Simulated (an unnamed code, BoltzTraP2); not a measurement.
# GeCl2 (invented, started as fluorite): band edges, effective masses and transport, part 2 of 4

Aim: where do the bands of GeCl2 (invented, started as fluorite) have their extrema, how heavy are electrons and holes, and what Seebeck coefficient follows?

unnamed code; DFT LDA, scalar-relativistic, plane waves, PAW.

So far, gap on the ground-state mesh (eV): step 2 (a first look on a coarse mesh) 1.72; step 3 (relaxing cell and atoms) 2.26.

## 4. Relaxing the structure

Gaps and masses hang on the geometry, which is therefore relaxed at this level first.

Input file input.yaml:

```yaml
crystal:
  lattice:
    - [0.0, 3.198557534, 3.198557534]
    - [3.198557534, 0.0, 3.198557534]
    - [3.198557534, 3.198557534, 0.0]
  atoms:
    - { symbol: Ge, position: [0.0, 0.0, 0.0] }
    - { symbol: Cl, position: [0.25, 0.25, 0.25] }
    - { symbol: Cl, position: [0.75, 0.75, 0.75] }
kpoints:
  mp_grid: { grid: [8, 8, 8] }
hamiltonian:
  xc: lda
scf:
  occupations: { method: gaussian, width: 0.02 }
output:
  forces: true
  stress: true
  eigenvalues: true
  write_density: true
  write_potential: true
  elf: true
  volumetric_format: npy
relax:
  adjacent_minimum: "off"
  f_tol: 0.005
  max_steps: 80
  cell: { stress_tol: 0.05 }
```

The run is started by

```
$ dft run input.yaml --threads 2 --pin off --max-ram 5120MiB --backend cpu --events-out ev --progress --plain --runs-dir out
```

Numbers of over 12 decimals in the logs are rounded to 6 here.

What it wrote:

```text
[...]
Crystal: 3 atoms, lattice volume = 65.447 Å³
Basis set: ecut = 420 eV, 1243 PW (Γ)
Bands: 18, of which v1, the nominal top of the filled ones, is band 14 counted from 1 (13 counted from 0)
Symmetry: 48 space group operations
[...]
k-points: 29 of 512
[...]
SCF iter   1: F=—  HF=-6305.808177 eV  |F-HF|=—  |Δ(HF+E_count)|=         —  Δρ=6.60e-3  dr2=3.50e-2  ethr=1.77e-3  ⟨swp⟩=6.7  Hψ=2598  notcnv=0
[...]
SCF iter   6: F=-6305.795704 eV  HF=-6305.795704 eV  |F-HF|=2.69e-9  |Δ(HF+E_count)|=   4.31e-8  Δρ=8.23e-6  dr2=2.26e-8  ethr=3.57e-10  ⟨swp⟩=9.0  Hψ=3626  notcnv=0
SCF 1 converged in 6 iterations: F = -6305.795704 eV  dr2 = 2.26e-8
[...]
relax step   1: F+E_penalty+E_count = -6305.79570391 eV  Δ(F+E_penalty+E_count) = +0.000e0 eV  max|allowed force component| = 2.467e-17 eV/Å  Δτ_max = 0.0000 Å  P = +0.427 GPa  Ω = 65.447 Å³  (6 SCF iters, dr2 threshold 1.00e-7 eV, accepted)
Crystal: 3 atoms, lattice volume = 66.103 Å³
Basis set: ecut = 420 eV, 1291 PW (Γ)
[...]
SCF iter   5: F=-6305.796244 eV  HF=-6305.796244 eV  |F-HF|=2.00e-8  |Δ(HF+E_count)|=   2.59e-7  Δρ=6.44e-6  dr2=3.34e-8  ethr=1.07e-9  ⟨swp⟩=9.0  Hψ=3780  notcnv=0
SCF 2 converged in 5 iterations: F = -6305.796244 eV  dr2 = 3.34e-8
relax step   2: F+E_penalty+E_count = -6305.79624413 eV  Δ(F+E_penalty+E_count) = -5.402e-4 eV  max|allowed force component| = 1.249e-16 eV/Å  Δτ_max = 0.0000 Å  P = -0.136 GPa  Ω = 66.103 Å³  energy of the carried Pulay correction = -4.549e-5 eV  (5 SCF iters, dr2 threshold 3.00e-7 eV, accepted)
Crystal: 3 atoms, lattice volume = 65.944 Å³
[...]
SCF iter   4: F=-6305.796324 eV  HF=-6305.796324 eV  |F-HF|=2.96e-8  |Δ(HF+E_count)|=   7.31e-8  Δρ=5.72e-6  dr2=4.16e-8  ethr=1.64e-10  ⟨swp⟩=7.3  Hψ=2841  notcnv=0
SCF 3 converged in 4 iterations: F = -6305.796324 eV  dr2 = 4.16e-8
relax step   3: F+E_penalty+E_count = -6305.79632378 eV  Δ(F+E_penalty+E_count) = -7.966e-5 eV  max|allowed force component| = 3.547e-16 eV/Å  Δτ_max = 0.0000 Å  P = -0.002 GPa  Ω = 65.944 Å³  energy of the carried Pulay correction = -3.449e-5 eV  (4 SCF iters, dr2 threshold 4.59e-8 eV, accepted)
[...]
SCF iter   5: F=-6305.796356 eV  HF=-6305.796356 eV  |F-HF|=3.64e-12  |Δ(HF+E_count)|=  1.23e-10  Δρ=7.46e-8  dr2=1.03e-12  ethr=1.00e-12  ⟨swp⟩=5.5  Hψ=2306  notcnv=0
SCF 4 converged in 5 iterations: F = -6305.796356 eV  dr2 = 1.03e-12
relax step   4: F+E_penalty+E_count = -6305.79635586 eV  Δ(F+E_penalty+E_count) = -3.208e-5 eV  max|allowed force component| = 3.855e-16 eV/Å  Δτ_max = 0.0000 Å  P = -0.002 GPa  Ω = 65.944 Å³  stress off target by 2.07e-3 GPa  SCF on the basis re-selected at this cell (its energy is not comparable with the rows above)  (5 SCF iters)
[...]
SCF converged after 5 iterations
Free energy (F): -6305.796356 eV
[...]
Internal energy: -6305.796356 eV  (E = F + TS)
E sigma→0 (E₀):  -6305.796356 eV
Fermi energy:    5.784492 eV
[...]
--- Stress (GPa, compression-positive) ---
       -0.002069      -0.000000      -0.000000
       -0.000000      -0.002069      -0.000000
       -0.000000      -0.000000      -0.002069
  P = ⅓ Tr σ = -0.0021 GPa (-0.021 kbar)
--- Band table (eV; the first three rows and the last of 29) ---
  k-point 0: bands = [... 10 lower, 1.5708, 2.9622, 2.9622, 2.9622, 7.1973, 7.1973, 7.1973, 12.3936]
  k-point 1: bands = [... 10 lower, 1.5493, 2.8710, 2.8710, 3.4974, 7.3242, 7.3887, 7.3887, 12.6695]
  k-point 2: bands = [... 10 lower, 1.5151, 2.6417, 2.6417, 4.1817, 7.9085, 7.9085, 7.9665, 13.3557]
  k-point 28: bands = [... 10 lower, 1.6938, 3.7669, 4.0742, 4.1647, 9.0499, 9.0887, 9.0887, 12.4259]
--- Relaxed structure (3 steps of the walk, 3 accepted, 1 SCFs on fresh bases) ---
[...]
cell:  # Å, volume = 65.9441 Å³
    - [0, 3.206629, 3.206629]
    - [3.206629, 0, 3.206629]
    - [3.206629, 3.206629, 0]
  atoms:
    - { symbol: Ge, position: [0, 0, 0] }
    - { symbol: Cl, position: [0.250000, 0.250000, 0.250000] }
    - { symbol: Cl, position: [0.750000, 0.750000, 0.750000] }
```

The job ended after 6 s (2 threads of Arm Neoverse V1, shared host; peak memory 0.34 GiB; 11 s of CPU time).

Relaxation path:

```
step  energy less that of the first step (eV)  largest force component (eV/Å)  pressure (GPa)  volume (Å³)
   1                                   0.0000                          0.0000            0.43        65.45
   2                                  -0.0005                          0.0000           -0.14        66.10
   3                                  -0.0006                          0.0000            0.00        65.94
  4*                                  -0.0007                          0.0000            0.00        65.94
```

Relaxation steps marked * repeat the geometry before them on a plane-wave basis chosen anew for their cell, so energy and pressure can jump there.

The run keeps the 48 symmetry operations that it works with, so distortions that break them were not tested.

```
conventional cell, symmetrised  before  after  change
                         a (Å)   6.397  6.413  +0.3 %
                         b (Å)   6.397  6.413  +0.3 %
                         c (Å)   6.397  6.413  +0.3 %
              volume (Å³/atom)   21.82  21.98  +0.8 %
```

Final coordinates:

```
Ge Cl
1.0
     0.00000    3.20663    3.20663
     3.20663    0.00000    3.20663
     3.20663    3.20663    0.00000
Ge Cl
1 2
Direct
  0.00000 0.00000 0.00000
  0.25000 0.25000 0.25000
  0.75000 0.75000 0.75000
```

This step gave:

```yaml
free_energy: -6305.7964 eV
pressure: -0.002069 GPa
energy_per_atom: -2101.9321 eV
volume_per_atom: 21.98 Å³
cbm_k: 0, 0.25, 0.25
gap_on_the_ground_state_mesh: 2.277 eV
direct_gap_on_the_ground_state_mesh: 3.159 eV
```

Electrostatic potential energy in the ac plane of a cell with a along [110], b along [-110] and c along [001] of the cube at fractional y = 0.000, with atoms of Ge and Cl within 0.2 Å of it. With pseudopotentials it is smooth inside the atoms' cores, unlike the true potential.

Ten even steps from '_' (-47 eV) to '@' (11 eV), each cell a mean:
```
..--**%%@@@@@@@@@@%%++--..::==##@@@@@@@@@@@@##==::
==++##@@@@%%##%%@@@@##++====**%%@@%%%%%%%%@@%%**==
##%%@@@@##==::==##@@@@%%####%%@@%%**----**%%@@%%##
@@@@@@%%++______++@@@@@@@@@@@@@@##::____::##@@@@@@
@@@@@@@@++______++@@@@@@@@@@@@@@##::____::##@@@@@@
@@@@@@@@##==::==##@@@@@@@@@@@@@@%%++::::++%%@@@@@@
@@@@@@@@@@%%##%%@@@@@@@@@@@@@@@@@@%%##%%%%@@@@@@@@
@@@@@@@@@@@@@@@@@@@@@@@@@@@@@@@@@@@@@@@@@@@@@@@@@@
@@@@@@@@@@@@@@@@@@@@@@@@@@@@@@@@@@@@@@@@@@@@@@@@@@
@@@@@@@@@@@@@@@@@@@@@@@@@@@@@@@@@@@@@@@@@@@@@@@@@@
@@@@@@@@%%**++**%%@@@@@@@@@@@@@@@@##++++##@@@@@@@@
@@@@@@@@**::__::**@@@@@@@@@@@@@@%%==__..==%%@@@@@@
@@@@@@%%==______++%%@@@@@@@@@@@@##::____::##@@@@@@
%%@@@@@@**..__..**@@@@@@%%%%@@@@%%--____==%%@@@@%%
++##%%@@%%**++**%%@@%%##++**##@@@@##++++##@@%%##**
::==**%%@@@@@@@@@@%%**==::--++%%@@@@@@@@@@@@%%++--
..::++%%@@@@@@@@@@%%++::__..--##@@@@@@@@@@@@##--..
```
Columns run along a (9.1 Å; values clipped at the 3rd and 97th percentile), rows up along c (6.4 Å), edges of the conventional cell, whose origin can differ from the input's. Atoms in or near the plane, at fractional coordinates: Ge at (0.00, 0.00), Ge at (0.50, 0.00), Cl at (0.25, 0.25), Cl at (0.75, 0.25), Cl at (0.25, 0.75), Cl at (0.75, 0.75).

Valence density in the ac plane of a cell with a along [110], b along [-110] and c along [001] of the cube at fractional y = 0.000, with atoms of Ge and Cl within 0.2 Å of it. It is the smooth field of the valence electrons, not physical close to the nuclei.

Ten steps, logarithmic in the rise over the least value, from '0' (0 e/Å³) to '9' (37 e/Å³), each cell a mean:
```
8520000000258731000000137
3211112111124311112211113
1101233321011101133321101
0001332331000001232232100
0001332331000000232232000
0001233321000000123321000
0000112110000000012210000
0000000000000000000000000
0000000000000000000000000
0000011100000000001100000
0000123210000000122221000
0001233321000000233331000
0001330331000001232232000
0001233321000001233332100
2111123211112111123321111
6310011100136521011110125
9620000000269841000000148
```
Columns run along a (9.1 Å), rows up along c (6.4 Å), edges of the conventional cell, whose origin can differ from the input's. Atoms in or near the plane, at fractional coordinates: Ge at (0.00, 0.00), Ge at (0.50, 0.00), Cl at (0.25, 0.25), Cl at (0.75, 0.25), Cl at (0.25, 0.75), Cl at (0.75, 0.75).

ELF in the ac plane of a cell with a along [110], b along [-110] and c along [001] of the cube at fractional y = 0.000, with atoms of Ge and Cl within 0.2 Å of it. It is the smooth field of the valence electrons, not physical close to the nuclei.

Ten even steps from '_' (0.00) to '@' (0.86), each cell a mean:
```
__::==--::------::--==::....====::::----::::==--..
--====--**%%@@%%**--====--====--==##@@%%##==--====
==----**@@@@@@@@@@++----====--==%%@@@@@@@@##==--==
....--##@@%%++%%@@##--........++@@@@****@@@@++....
____--%%@@##++%%@@%%--______..**@@@@****@@@@++..__
____--##@@@@@@@@@@##::______..++%%@@@@@@@@%%++..__
____..==##%%@@%%##==..________--**%%@@@@%%**::____
______..::------::..____________::--------..______
__________......__________________........________
______::==******==::__________..--++****++--..____
____::**%%@@@@@@%%**::________==##@@@@@@@@##==____
____--%%@@@@##@@@@##--______..++@@@@%%%%@@@@++..__
____--%%@@##==##@@%%--______..**@@@@++++@@@@++..__
--::--##@@@@##@@@@##::::--::::++@@@@%%%%@@@@==::::
====--++%%@@@@@@%%==--======----**@@@@@@@@**----==
::--==--==**##**==--==--::::==----++****++----==::
..::==--..........--==::....--==::........::==--__
```
Columns run along a (9.1 Å), rows up along c (6.4 Å), edges of the conventional cell, whose origin can differ from the input's. Atoms in or near the plane, at fractional coordinates: Ge at (0.00, 0.00), Ge at (0.50, 0.00), Cl at (0.25, 0.25), Cl at (0.75, 0.25), Cl at (0.25, 0.75), Cl at (0.75, 0.75).

## 5. Tight relaxation

The runs that follow take small differences, which need a base closer to rest than an ordinary relaxation gives.

Input file input.yaml:

```yaml
crystal:
  lattice:
    - [0.0, 3.2066287113, 3.2066287113]
    - [3.2066287113, 0.0, 3.2066287113]
    - [3.2066287113, 3.2066287113, 0.0]
  atoms:
    - { symbol: Ge, position: [0.0, 0.0, 0.0] }
    - { symbol: Cl, position: [0.25, 0.25, 0.25] }
    - { symbol: Cl, position: [0.75, 0.75, 0.75] }
kpoints:
  mp_grid: { grid: [8, 8, 8] }
hamiltonian:
  xc: lda
scf:
  occupations: { method: fixed }
output:
  forces: true
  stress: true
  eigenvalues: true
relax:
  adjacent_minimum: "off"
  f_tol: 0.001
  max_steps: 60
  cell: { stress_tol: 0.01 }
```

What it wrote:

```text
[...]
Crystal: 3 atoms, lattice volume = 65.944 Å³
Basis set: ecut = 420 eV, 1243 PW (Γ)
Bands: 18, of which v1, the nominal top of the filled ones, is band 14 counted from 1 (13 counted from 0)
Symmetry: 48 space group operations
[...]
k-points: 29 of 512
[...]
--- Relaxed structure (1 steps of the walk, 1 accepted, 1 SCFs on fresh bases) ---
[...]
cell:  # Å, volume = 65.9441 Å³
    - [0.0, 3.2066287113, 3.2066287113]
    - [3.2066287113, 0.0, 3.2066287113]
    - [3.2066287113, 3.2066287113, 0.0]
  atoms:
    - { symbol: Ge, position: [0.0, 0.0, 0.0] }
    - { symbol: Cl, position: [0.25, 0.25, 0.25] }
    - { symbol: Cl, position: [0.750000, 0.750000, 0.750000] }
[key lines of the parts left out:]
SCF converged after 6 iterations
Free energy (F): -6305.796356 eV
Fermi energy:    4.646108 eV
P = ⅓ Tr σ = -0.0021 GPa (-0.021 kbar)
```

The job ended after 2.7 s (2 threads; peak memory 0.33 GiB; 5.2 s of CPU time).

Little changed from the start: no atom moved by 0.005 Å and no cell edge by 0.1 %.

This step gave:

- pressure: -0.002068 GPa

## 6. Bands over the whole zone

A mesh of 16×16×16 points at fixed density shows where the extrema lie and feeds the interpolation.

input.yaml, the sections that differ from step 5:

```yaml
kpoints:
  mp_grid: { grid: [8, 8, 8] }
  band_path:
    path:
      - [[0.0, 0.0, 0.0], [0.5, 0.0, 0.5], [0.625, 0.25, 0.625]]
      - [[0.375, 0.375, 0.75], [0.0, 0.0, 0.0], [0.5, 0.5, 0.5], [0.5, 0.25, 0.75], [0.5, 0.0, 0.5]]
    npoints: 8
scf:
  occupations: { method: gaussian, width: 0.01 }
  n_extra_bands: 9
output:
  eigenvalues: true
  boltztrap: { nscf_kmesh: [16, 16, 16] }
checkpoint:
  read: start.run
  write: ck
  compress: false
  write_wavefunctions: false
  write_every: 100000
# crystal, hamiltonian: as in step 5
# relax: removed
```

What it wrote:

```text
[...]
Crystal: 3 atoms, lattice volume = 65.944 Å³
Basis set: ecut = 420 eV, 1243 PW (Γ)
Bands: 23, of which v1, the nominal top of the filled ones, is band 14 counted from 1 (13 counted from 0)
Symmetry: 48 space group operations
[...]
k-points: 29 of 512
[...]
SCF iter   1: F=—  HF=-6305.796356 eV  |F-HF|=—  |Δ(HF+E_count)|=         —  Δρ=7.33e-7  dr2=1.41e-10  ethr=2.70e-7  ⟨swp⟩=3.0  Hψ=5026  notcnv=0
eigensolver tolerance schedule: the retry pair's looser diagonalisation over-reported the residual by 537004.12 of it (diagonalisation noise at an unbounded share of the residual, at the tolerance the schedule requests for it); recorded, not acted on — ethr = c·dr2/N_el stays at c = 1.0e-1
[...]
SCF iter   2: F=-6305.796356 eV  HF=-6305.796356 eV  |F-HF|=2.04e-10  |Δ(HF+E_count)|=   2.47e-8  Δρ=5.60e-7  dr2=9.53e-11  ethr=1.00e-12  ⟨swp⟩=5.0  Hψ=2252  notcnv=0
SCF 1 converged in 2 iterations: F = -6305.796356 eV  dr2 = 9.53e-11
[...]
NSCF: frozen V_eff on 50 k-points
[...]
SCF converged after 2 iterations
Free energy (F): -6305.796356 eV
[...]
Internal energy: -6305.796356 eV  (E = F + TS)
E sigma→0 (E₀):  -6305.796356 eV
Fermi energy:    5.784516 eV
[...]
--- Band table (eV; the first three rows and the last of 29) ---
  k-point 0: bands = [... 10 lower, 1.5708, 2.9622, 2.9622, 2.9622, 7.1973, 7.1973, 7.1973, 12.3936, ... 5 higher]
  k-point 1: bands = [... 10 lower, 1.5493, 2.8709, 2.8709, 3.4974, 7.3242, 7.3887, 7.3887, 12.6695, ... 5 higher]
  k-point 2: bands = [... 10 lower, 1.5151, 2.6417, 2.6417, 4.1817, 7.9085, 7.9085, 7.9665, 13.3557, ... 5 higher]
  k-point 28: bands = [... 10 lower, 1.6938, 3.7669, 4.0742, 4.1647, 9.0499, 9.0887, 9.0887, 12.4259, ... 5 higher]
```

The job ended after 5.7 s (2 threads; peak memory 0.35 GiB; 11 s of CPU time).

The electronic bands at the labelled points (eV, zero at the Fermi level of the run; v1 is the highest filled band, c1 the lowest empty one):

```
    point     v4     v3     v2     v1    c1    c2    c3    c4
        Γ  -4.21  -2.82  -2.82  -2.82  1.41  1.41  1.41  6.61
  halfway  -3.00  -2.52  -2.27  -2.27  1.14  2.85  2.85  7.34
        X  -2.64  -1.85  -1.85  -1.46  1.70  4.20  4.20  6.06
  halfway  -2.46  -2.18  -1.98  -1.49  2.08  3.94  4.07  6.20
        U  -2.84  -2.31  -2.06  -1.59  2.84  3.56  3.71  6.16
jump to K  -2.84  -2.31  -2.06  -1.59  2.84  3.56  3.71  6.16
  halfway  -3.90  -3.63  -2.20  -1.73  2.13  2.27  2.94  7.05
        Γ  -4.21  -2.82  -2.82  -2.82  1.41  1.41  1.41  6.61
  halfway  -4.27  -3.14  -3.14  -1.60  2.12  2.12  2.18  7.57
        L  -4.25  -3.50  -3.50  -1.14  3.07  3.07  3.84  7.23
  halfway  -4.18  -2.53  -2.28  -1.55  3.19  3.21  3.62  6.26
        W  -4.09  -2.02  -1.71  -1.62  3.27  3.30  3.30  6.64
  halfway  -2.68  -2.33  -1.80  -1.52  2.35  3.71  3.96  6.38
        X  -2.64  -1.85  -1.85  -1.46  1.70  4.20  4.20  6.06
```

The electronic bands as a text plot (rows in eV, shown from -5.9 to 6.0 only):

```
    5.7 |                  +
    5.2 |
    4.7 |
    4.2 |          +++++                                      +++
    3.8 |         +    ++++ ++                  ++++++++    +++
    3.3 |       ++         +++++               + ++++++++++++
    2.8 |     ++         ++ +++++            ++++           +
    2.3 |    +         ++     +++++         +++              ++
    1.8 | +++      ++++          +++++   +++                   ++
    1.3 |++++++++++                  ++++
    0.8 |
    0.3 |
   -0.2 |
   -0.7 |
   -1.2 |                                    *********
   -1.7 |          ****************        **         ***********
   -2.2 |     *****    ****   *******    **           **********
   -2.7 |*************** ***       ********          **      ****
   -3.2 |     **           *****   **      *****  ***       *
   -3.7 |  ***              **  ***             **         *
   -4.2 |**                   ******************************
   -4.7 |  ***              **  *****             ***       *
   -5.2 |     ****       *******                     **      **
   -5.7 |         *********                            **********
         Γ           X  U|K            Γ         L        W     X
```

On this path the gap is indirect, 2.26 eV, with the valence top at L and the conduction bottom between Γ and X. The least direct gap is 3.16 eV.

## 7. Search between mesh points

An extremum need not lie on a mesh point. Small steps around each candidate give slope and curvature, and a Newton step moves towards the true extremum.

input.yaml, the sections that differ from step 6:

```yaml
kpoints:
  mp_grid: { grid: [8, 8, 8] }
output:
  eigenvalues: true
  eigenstates:
    kpoints:
      - [0.0, 0.1875, 0.1875]
      - [0.0, 0.214563294, 0.214563294]
      - [0.027063294, 0.1875, 0.214563294]
      - [0.027063294, 0.214563294, 0.1875]
      - [0.019136639, 0.206636639, 0.225773277]
      - [-0.019136639, 0.206636639, 0.1875]
      - [0.019136639, 0.225773277, 0.206636639]
      - [-0.019136639, 0.1875, 0.206636639]
      - [0.038273277, 0.206636639, 0.206636639]
      - [0.0, 0.168363361, 0.206636639]
      - [0.0, 0.160436706, 0.160436706]
      - [-0.027063294, 0.1875, 0.160436706]
      - [-0.027063294, 0.160436706, 0.1875]
      - [-0.019136639, 0.168363361, 0.149226723]
      - [0.019136639, 0.168363361, 0.1875]
      - [-0.019136639, 0.149226723, 0.168363361]
      - [0.019136639, 0.1875, 0.168363361]
      - [-0.038273277, 0.168363361, 0.168363361]
      - [0.0, 0.206636639, 0.168363361]
# crystal, hamiltonian, scf, checkpoint: as in step 6
```

What it wrote:

```text
[...]
Crystal: 3 atoms, lattice volume = 65.944 Å³
Basis set: ecut = 420 eV, 1243 PW (Γ)
Bands: 23, of which v1, the nominal top of the filled ones, is band 14 counted from 1 (13 counted from 0)
Symmetry: 48 space group operations
[...]
k-points: 29 of 512
[...]
SCF iter   2: F=-6305.796356 eV  HF=-6305.796356 eV  |F-HF|=2.04e-10  |Δ(HF+E_count)|=   2.47e-8  Δρ=5.60e-7  dr2=9.53e-11  ethr=1.00e-12  ⟨swp⟩=5.0  Hψ=2252  notcnv=0
SCF 1 converged in 2 iterations: F = -6305.796356 eV  dr2 = 9.53e-11
[...]
SCF converged after 2 iterations
Free energy (F): -6305.796356 eV
[...]
Internal energy: -6305.796356 eV  (E = F + TS)
E sigma→0 (E₀):  -6305.796356 eV
Fermi energy:    5.784516 eV
[...]
--- Band table (eV; the first three rows and the last of 29) ---
  k-point 0: bands = [... 10 lower, 1.5708, 2.9622, 2.9622, 2.9622, 7.1973, 7.1973, 7.1973, 12.3936, ... 5 higher]
  k-point 1: bands = [... 10 lower, 1.5493, 2.8709, 2.8709, 3.4974, 7.3242, 7.3887, 7.3887, 12.6695, ... 5 higher]
  k-point 2: bands = [... 10 lower, 1.5151, 2.6417, 2.6417, 4.1817, 7.9085, 7.9085, 7.9665, 13.3557, ... 5 higher]
  k-point 28: bands = [... 10 lower, 1.6938, 3.7669, 4.0742, 4.1647, 9.0499, 9.0887, 9.0887, 12.4259, ... 5 higher]
```

It took 1.7 s on 2 threads; peak memory 0.32 GiB.

[end of part 2 of 4]

[Launcher and loader lines and one remark on files are left out of these logs.]

[Logs are printed without paths, hosts, clocks, repeated set-up lines and the standing remarks that a program may print on its own settings, such as how far it seeks lower states.]

[Hosts, paths, dates, database ids (printed as entryN), source tags and the programs' standing remarks are cut or masked in the printed files.]
